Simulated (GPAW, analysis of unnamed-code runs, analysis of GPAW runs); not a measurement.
# As-vacancy pair (E centre) in Si: charge-transition level against experiment (GPAW), part 2 of 4

Subject: As-vacancy pair (E centre) in Si. Wanted: its charge-transition level, in one set-up (LDA, plane waves 500 eV, 64-site cell, LDA lattice, k: the zone centre alone then 2x2x2 shifted, dielectric constants 11.7 and 11.7 (handbook)). The model is a cell of 64 host atoms with 1 site emptied and As put on another atom's site. The level is the Fermi energy at which two charge states have equal formation energy, after a correction for the images of the charge. A local or semilocal functional is the cheapest first rung.

GPAW 26.7.0; LDA, plane waves 500 eV, 64-site cell, LDA lattice, k: the zone centre alone then 2x2x2 shifted, dielectric constants 11.7 and 11.7 (handbook).

So far: The starting structure; Relaxation, charge 0.

## Step 2: Relaxation, charge 0 (continued)

Level of this step: GPAW plane-wave PAW DFT, LDA; relaxation of all atoms of a defect supercell (GPAW).

The steps of the relaxation (22 of 31):

```
step  energy less that of the first step (eV)
   0                                   0.0000
   1                                  -2.5021
   3                                  -5.1473
   4                                  -5.3426
   6                                  -5.4704
   7                                  -5.5050
   9                                  -5.5628
  10                                  -5.5777
  11                                  -5.5909
  13                                  -5.6114
  14                                  -5.6176
  16                                  -5.6271
  17                                  -5.6300
  19                                  -5.6340
  20                                  -5.6360
  21                                  -5.6374
  23                                  -5.6390
  24                                  -5.6396
  26                                  -5.6408
  27                                  -5.6415
  29                                  -5.6425
  30                                  -5.6427
```

The atoms that moved most (Å):

```csv
atom,dx,dy,dz,length
As4,0.040,0.176,0.202,0.271
Si37,-0.133,-0.087,0.084,0.180
Si5,0.039,0.004,-0.160,0.165
Si26,0.108,0.081,-0.092,0.163
Si22,-0.002,0.012,0.161,0.161
Si10,0.044,0.100,-0.114,0.158
Si12,-0.122,-0.016,-0.083,0.148
Si3,-0.086,0.116,0.013,0.145
```

The atoms nearest to the centre after the run:

```csv
atom,distance (Å)
As4,2.075
Si41,2.260
Si48,2.273
Si26,2.329
Si14,3.737
Si22,3.755
Si36,3.759
Si37,3.762
Si13,3.774
Si20,3.804
Si7,3.811
Si52,3.814
Si6,3.815
```

Read from the output:

* total moment: 1.0000 μB

First to last step the energy falls by 5.643 eV; the largest move, 0.27 Å, is that of As4. Judged within 0.08 Å, the space group went from P1 to Cm.

## Step 3: Single point, charge 0

The relaxed structure is kept, and the final numbers are taken at the final level and k-points.

This step: GPAW plane-wave PAW DFT, LDA; single point of a defect supercell.

run.py

```python
import numpy as np
from ase.io import read, write
from ase.parallel import parprint, world
from gpaw import GPAW, PW

atoms = read('POSCAR')
magmoms = np.zeros(len(atoms))
magmoms[[3, 25, 40, 47]] = 1 / 4
atoms.set_initial_magnetic_moments(magmoms)
calc = GPAW(mode=PW(500),
            xc='LDA',
            kpts={'size': (2, 2, 2), 'gamma': False},
            occupations={'name': 'fermi-dirac', 'width': 0.01, 'fixmagmom': True},
            nbands=135,
            convergence={'density': 1e-05, 'bands': 132},
            maxiter=150,
            symmetry={'point_group': False},
            txt='gpaw.txt')
atoms.calc = calc
energy = atoms.get_potential_energy()
forces = atoms.get_forces()
parprint(f'Energy: {energy:.6f} eV, largest force {np.linalg.norm(forces, axis=1).max():.4f} eV/A')
calc.write('gs.gpw')
write('final.xyz', atoms)
parprint('Moments:', atoms.get_magnetic_moments().round(3))
for s in range(calc.get_number_of_spins()):
    parprint('Levels (eV), spin', s, calc.get_eigenvalues(kpt=0, spin=s)[-16:].round(3))
field = calc.get_electrostatic_potential()
if world.rank == 0:
    np.save('potential.npy', field)
field = calc.get_pseudo_density()
if world.rank == 0:
    np.save('density.npy', field)
field = calc.get_pseudo_density(spin=0) - calc.get_pseudo_density(spin=1)
if world.rank == 0:
    np.save('spin.npy', field)
```

POSCAR

```
Si As Si
 1.0000000000000000
    10.8131285943124986    0.0000000000000000    0.0000000000000000
     0.0000000000000000   10.8131285943124986    0.0000000000000000
     0.0000000000000000    0.0000000000000000   10.8131285943124933
 Si  As  Si 
   3   1  59
Direct
 -0.0012699183108969 -0.0006629829597856  0.2474671762811987
 -0.0000098824312564  0.2493038066168857 -0.0003760826447712
[... 1 atom line left out ...]
  0.2638251108472441  0.2642717410669698  0.2646029171894738
[... 2 atom lines left out ...]
  0.3706231175413857  0.1259148606367394  0.1256516731628111
[... 5 atom lines left out ...]
  0.1277592815021761  0.3744503567755300  0.6213479652442051
  0.3742407042239833  0.1313499638529272  0.6200404518934957
[... 5 atom lines left out ...]
  0.1254123409494346  0.6228882336184070  0.3734236261764102
[... 1 atom line left out ...]
  0.3735821714101087  0.6211224088773563  0.1300382879696440
[... 3 atom lines left out ...]
  0.2542634720395468  0.5025714900734998  0.4996601060346050
[... 9 atom lines left out ...]
  0.6200459729598067  0.1284687052302944  0.3731412102249707
  0.6206819813028146  0.3734497157579348  0.1286896126188606
[... 3 atom lines left out ...]
  0.4998434710970570  0.2599716858521954  0.4969954766677485
[... 6 atom lines left out ...]
  0.4986808667785795  0.4977501509443765  0.2574458174356887
[... 3 atom lines left out ...]
  0.6237796296575764  0.6249874697277360  0.3763575282125597
[... 10 atom lines left out ...]
  0.8742976741229702  0.8755432202091497  0.8754541830732642
```

Run with:

```bash
OMP_NUM_THREADS=1 mpirun -n 4 gpaw python run.py > stdout
```

The log of the run:

```text
__  _  _
 | _ |_)|_||  |
 |__||  | ||/\| - 26.7.0

Input parameters:
  mode=PW(ecut=500.0),
  convergence={'density': 1e-05, 'bands': 132},
  kpts=MonkhorstPack(size=(2, 2, 2), gamma=False),
  maxiter=150,
  nbands=135,
  occupations=Occupations(name='fermi-dirac', width=0.01, fixmagmom=True),
  symmetry=Symmetry(point_group=False),
  xc=XC(name='LDA')

Diagonalizing LCAO Hamiltonian
Converting LCAO to pw mode
        .--------------------------.
       /|                          |
      / |        Si            SiSi|
     /  |                          Si
    /   |Si           Si           |
   /    |    Si            Si Si   |
  /     |  Si Si        Si Si      |
 *   Si Si      SiSi Si      Si    |
 |   Sii| Si       Sii Si          |
 |     Si        Si  Si        Si  |
 |      |  Si Si         Si        Si
 |      |Si Sii       Si  Sii      |
 | Si   | Si    Si      Si Si      |
 |  Si  .---------Si-Si------------.
 |   Si/Si     Si  Si        Si   /
 |    /   As        Si Si        /
 |   / Si  Si       Si   Si     /
 |  /       SiSi               /
 | /            Si       Si   /
 |/                          /
 *--------------------------*

Atoms  # Å, Bohr magnetons
|    | symbol |         x |         y |         z |    initial magnetic moments |
|----|--------|-----------|-----------|-----------|-----------------------------|
|  0 |     Si | -0.013732 | -0.007169 |  2.675894 | ( 0.0000,  0.0000,  0.0000) |
|  1 |     Si | -0.000107 |  2.695754 | -0.004067 | ( 0.0000,  0.0000,  0.0000) |
|  2 |     Si |  2.675891 |  0.012353 | -0.004832 | ( 0.0000,  0.0000,  0.0000) |
|  3 |     As |  2.852775 |  2.857604 |  2.861185 | ( 0.0000,  0.0000,  0.2500) |
|  4 |     Si |  1.337977 |  1.352895 |  4.002784 | ( 0.0000,  0.0000,  0.0000) |
|  5 |     Si |  1.351754 |  4.019558 |  1.362620 | ( 0.0000,  0.0000,  0.0000) |
|  6 |     Si |  4.007595 |  1.361534 |  1.358688 | ( 0.0000,  0.0000,  0.0000) |
|  7 |     Si | -0.011100 | -0.001670 |  8.096798 | ( 0.0000,  0.0000,  0.0000) |
|  8 |     Si |  0.009489 |  2.707864 |  5.377733 | ( 0.0000,  0.0000,  0.0000) |
|  9 |     Si |  2.701433 |  0.032449 |  5.380866 | ( 0.0000,  0.0000,  0.0000) |
| 10 |     Si |  2.705860 |  2.716427 |  8.106518 | ( 0.0000,  0.0000,  0.0000) |
[...]
| 58 |     Si |  8.110919 |  8.124801 |  8.122410 | ( 0.0000,  0.0000,  0.0000) |
| 59 |     Si |  6.742136 |  6.766653 |  9.468943 | ( 0.0000,  0.0000,  0.0000) |
| 60 |     Si |  6.752339 |  9.477091 |  6.763919 | ( 0.0000,  0.0000,  0.0000) |
| 61 |     Si |  9.471877 |  6.776032 |  6.768289 | ( 0.0000,  0.0000,  0.0000) |
| 62 |     Si |  9.453893 |  9.467361 |  9.466399 | ( 0.0000,  0.0000,  0.0000) |

Unit cell  # Å
| periodic |         x |         y |         z |   lengths |    angles |
|----------|-----------|-----------|-----------|-----------|-----------|
|      yes | 10.813129 |  0.000000 |  0.000000 | 10.813129 | 90.000000 |
|      yes |  0.000000 | 10.813129 |  0.000000 | 10.813129 | 90.000000 |
|      yes |  0.000000 |  0.000000 | 10.813129 | 10.813129 | 90.000000 |

Number of symmetries: 1
Symmetry operations  # r_c * U_cc + t_c -> r_c
|   | kind |            matrix            |
|---|------|------------------------------|
| 0 |  E   |  1, 0, 0,  0, 1, 0,  0, 0, 1 |

BZ-sampling:
  Number of BZ points: 8
  Number of IBZ points: 4

  Monkhorst-Pack size: [2, 2, 2]
  Monkhorst-Pack shift: [0, 0, 0]

K-points  # in reciprocal-cell coordinates
|   |                                coordinates |     weight |
|---|--------------------------------------------|------------|
| 0 | (  0.25000000,  -0.25000000,  -0.25000000) | 0.25000000 |
| 1 | (  0.25000000,  -0.25000000,   0.25000000) | 0.25000000 |
| 2 | (  0.25000000,   0.25000000,  -0.25000000) | 0.25000000 |
| 3 | (  0.25000000,   0.25000000,   0.25000000) | 0.25000000 |

Plane wave coefficients: 32057
Cutoff: 500.0 eV

Spin-components: 2 (collinear spins)
Bands:           135
Projectors:      315
Spin-degeneracy: 1
Datatype:        complex128

Density:
  Valence electrons: 253.0
  Components: 2
  Grid points: [56 56 56]
  Charge: 0.0  # |e|

Potential:
  Grid points: [56 56 56]

species:
  Si:
    name:    Silicon
    Z:       14.0
    valence: 4
    core:    10
    charge:  0.0  # [|e|]
    compensation charges:
      type: gauss
      rc: 0.33  # [Å]
      lmax: 2
    cutoffs:
      filter: 1.86  # [Å]
      core: 2.06  # [Å]
    projectors
    | kind |    occ | energy [eV] | rcut [Å] |
    |------|--------|-------------|----------|
    |   3s |  2.000 |     -10.878 |    1.058 |
    |   3p |  2.000 |      -4.162 |    1.058 |
    |    s |        |      16.334 |    1.058 |
    |    p |        |      23.049 |    1.058 |
    |    d |        |       0.000 |    1.058 |

    Using partial waves for Si as LCAO basis

  As:
    name:    Arsenic
    Z:       33.0
    valence: 5
    core:    28
    charge:  0.0  # [|e|]
    compensation charges:
      type: gauss
      rc: 0.33  # [Å]
      lmax: 2
    cutoffs:
      filter: 1.87  # [Å]
      core: 2.96  # [Å]
    projectors
    | kind |    occ | energy [eV] | rcut [Å] |
    |------|--------|-------------|----------|
    |   4s |  2.000 |     -14.691 |    1.058 |
    |   4p |  3.000 |      -5.342 |    1.058 |
    |    s |        |      12.520 |    1.058 |
    |    p |        |      21.869 |    1.058 |
    |    d |        |       0.000 |    1.058 |

    Using partial waves for As as LCAO basis

Reference energy: -548660.125169  # eV

eigensolver:
  PPCG
  Converge bands: 132
  niter=2

density mixing:
  MSR1-Mixer
  Pratt-step length: 0.05
  Maximum mixing coefficient: 0.75
  Old densities: 10
  SVD Regularization: 0.005
  Good broyden scale: 1.0
  Trust region scale: 1.0
  Backstep threshold: 4.0
  History deletion threshold: 6.0
  Fourier metric: weight=20.0, sigma=0.015

occupation numbers:
  Fixed magnetic moment: 1.000
  Fermi-Dirac:
    width: 0.0100  # eV

poisson solver:
  ecut: 4000.0  # eV

xc functional:
  name: None

convergence criteria:
- Maximum integral of absolute [dens]ity change: 1e-05 electrons / valence electron
- Maximum [total energy] change in last 3 cyles: 0.0005 eV / valence electron
- Maximum integral of absolute [eigenst]ate change: 4e-08 eV^2 / valence electron
maximum number of iterations: 150

SCF iterations
|iter     | |      energy | eigst |  dens |  magmom |
|---------|-|-------------|-------|-------|---------|
|iter:   1| | -376.359075 | +0.06 |       |  +0.9938|
|iter:   2| | -375.941037 | -1.80 | -0.80 |  +0.9941|
|iter:   3| | -372.623921 | -1.34 | -0.83 |  +0.9984|
|iter:   4| | -379.039062 | -0.76 | -1.40 |  +0.9990|
|iter:   5| | -371.030812 | -0.86 | -1.19 |  +0.9995|
|iter:   6| | -370.936692 | -2.23 | -1.86 |  +0.9997|
|iter:   7| | -370.936287c| -3.06 | -2.10 |  +0.9998|
|iter:   8| | -370.923169c| -3.39 | -2.28 |  +0.9999|
|iter:   9| | -370.922825c| -4.01 | -2.51 |  +1.0000|
|iter:  10| | -370.922592c| -4.27 | -2.79 |  +1.0000|
|iter:  11| | -370.922627c| -4.73 | -2.99 |  +1.0000|
|iter:  12| | -370.922469c| -5.05 | -3.24 |  +1.0000|
|iter:  13| | -370.922546c| -5.54 | -3.51 |  +1.0000|
|iter:  14| | -370.922596c| -5.79 | -3.76 |  +1.0000|
|iter:  15| | -370.922617c| -5.99 | -3.91 |  +1.0000|
|iter:  16| | -370.922639c| -6.22 | -4.03 |  +1.0000|
|iter:  17| | -370.922651c| -6.49 | -4.29 |  +1.0000|
|iter:  18| | -370.922658c| -6.75 | -4.48 |  +1.0000|
|iter:  19| | -370.922657c| -6.93 | -4.68 |  +1.0000|
|iter:  20| | -370.922664c| -7.15 | -4.77 |  +1.0000|
|iter:  21| | -370.922664c| -7.37 | -4.98 |  +1.0000|
|iter:  22| | -370.922665c| -7.57c| -5.32c|  +1.0000|

Converged in 22 steps
Energy contributions relative to reference atoms: (reference = -548660.125169)

Energy contributions:
  Kinetic:         506.164526
  Coulomb:        -445.408712
  Zero:             -0.670347
  External:          0.000000
  Xc:             -431.005786
  Entropy:          -0.004691
  Spinorbit:         0.000000
  ----------------------------
  Free energy:    -370.925010
  Extrapolated:   -370.922665

dipole moment: (0.199740, -90.048888, 2.014534)  # |e|*Ang

Total magnetic moment: (0.000000, 0.000000, 1.000000)

Local magnetic moments
|        x |        y |        z |
|----------|----------|----------|
| 0.000000 | 0.000000 | 0.003556 |  # Si   0
| 0.000000 | 0.000000 | 0.003962 |  # Si   1
| 0.000000 | 0.000000 | 0.004299 |  # Si   2
| 0.000000 | 0.000000 | 0.017265 |  # As   3
| 0.000000 | 0.000000 | 0.005144 |  # Si   4
| 0.000000 | 0.000000 | 0.006068 |  # Si   5
| 0.000000 | 0.000000 | 0.006973 |  # Si   6
| 0.000000 | 0.000000 | 0.001720 |  # Si   7
| 0.000000 | 0.000000 | 0.000659 |  # Si   8
| 0.000000 | 0.000000 | 0.000700 |  # Si   9
[...]
Fermi levels: 5.611, 5.181
Eigenvalues  # (at kpt = [0.250, -0.250, -0.250])
| band index |      eig [eV] | occ [0-1] |      eig [eV] | occ [0-1] |
|------------|---------------|-----------|---------------|-----------|
|          0 |        -6.908 |     1.000 |        -6.891 |     1.000 |
|        ... |               |           |               |           |
|        119 |         3.953 |     1.000 |         3.970 |     1.000 |
|        120 |         4.180 |     1.000 |         4.202 |     1.000 |
|        121 |         4.195 |     1.000 |         4.209 |     1.000 |
|        122 |         4.349 |     1.000 |         4.357 |     1.000 |
|        123 |         4.600 |     1.000 |         4.631 |     1.000 |
|        124 |         4.698 |     1.000 |         4.716 |     1.000 |
|        125 |         4.930 |     1.000 |         5.040 |     1.000 |
|        126 |         5.206 |     1.000 |         5.327 |     0.000 |
|        127 |         5.649 |     0.021 |         5.760 |     0.000 |
|        128 |         5.930 |     0.000 |         5.941 |     0.000 |
|        129 |         5.954 |     0.000 |         5.968 |     0.000 |
|        130 |         6.011 |     0.000 |         6.023 |     0.000 |
|        131 |         6.422 |     0.000 |         6.435 |     0.000 |
|        132 |         6.448 |     0.000 |         6.462 |     0.000 |
|        133 |         6.475 |     0.000 |         6.486 |     0.000 |
|        134 |         6.768 |     0.000 |         6.782 |     0.000 |

No gap
No difference between direct/indirect transitions

Forces  # eV/Ang
|        x |        y |        z |
|----------|----------|----------|
[...]
| -0.12109 | -0.08809 | -0.07490 |  # Si  58
|  0.08650 |  0.04652 |  0.07322 |  # Si  59
|  0.05506 |  0.06122 | -0.01507 |  # Si  60
|  0.03482 |  0.01327 | -0.02443 |  # Si  61
|  0.05007 |  0.06493 |  0.04553 |  # Si  62

# Writing to gs.gpw (mode='')
```

Read from the output:

```yaml
total_moment: 1.0000 μB
```

(Part 2 of 4 ends here.)

[Logs are printed without paths, hosts, clocks, repeated set-up lines and the standing remarks that a program may print on its own settings, such as how far it seeks lower states.]

[Hosts, paths, dates, database ids (printed as entryN), source tags and the programs' standing remarks are cut or masked in the printed files.]

[For some hosts the program warned that the k-mesh of the response run may be too coarse for force constants and the static dielectric constant; such warnings are not shown here.]
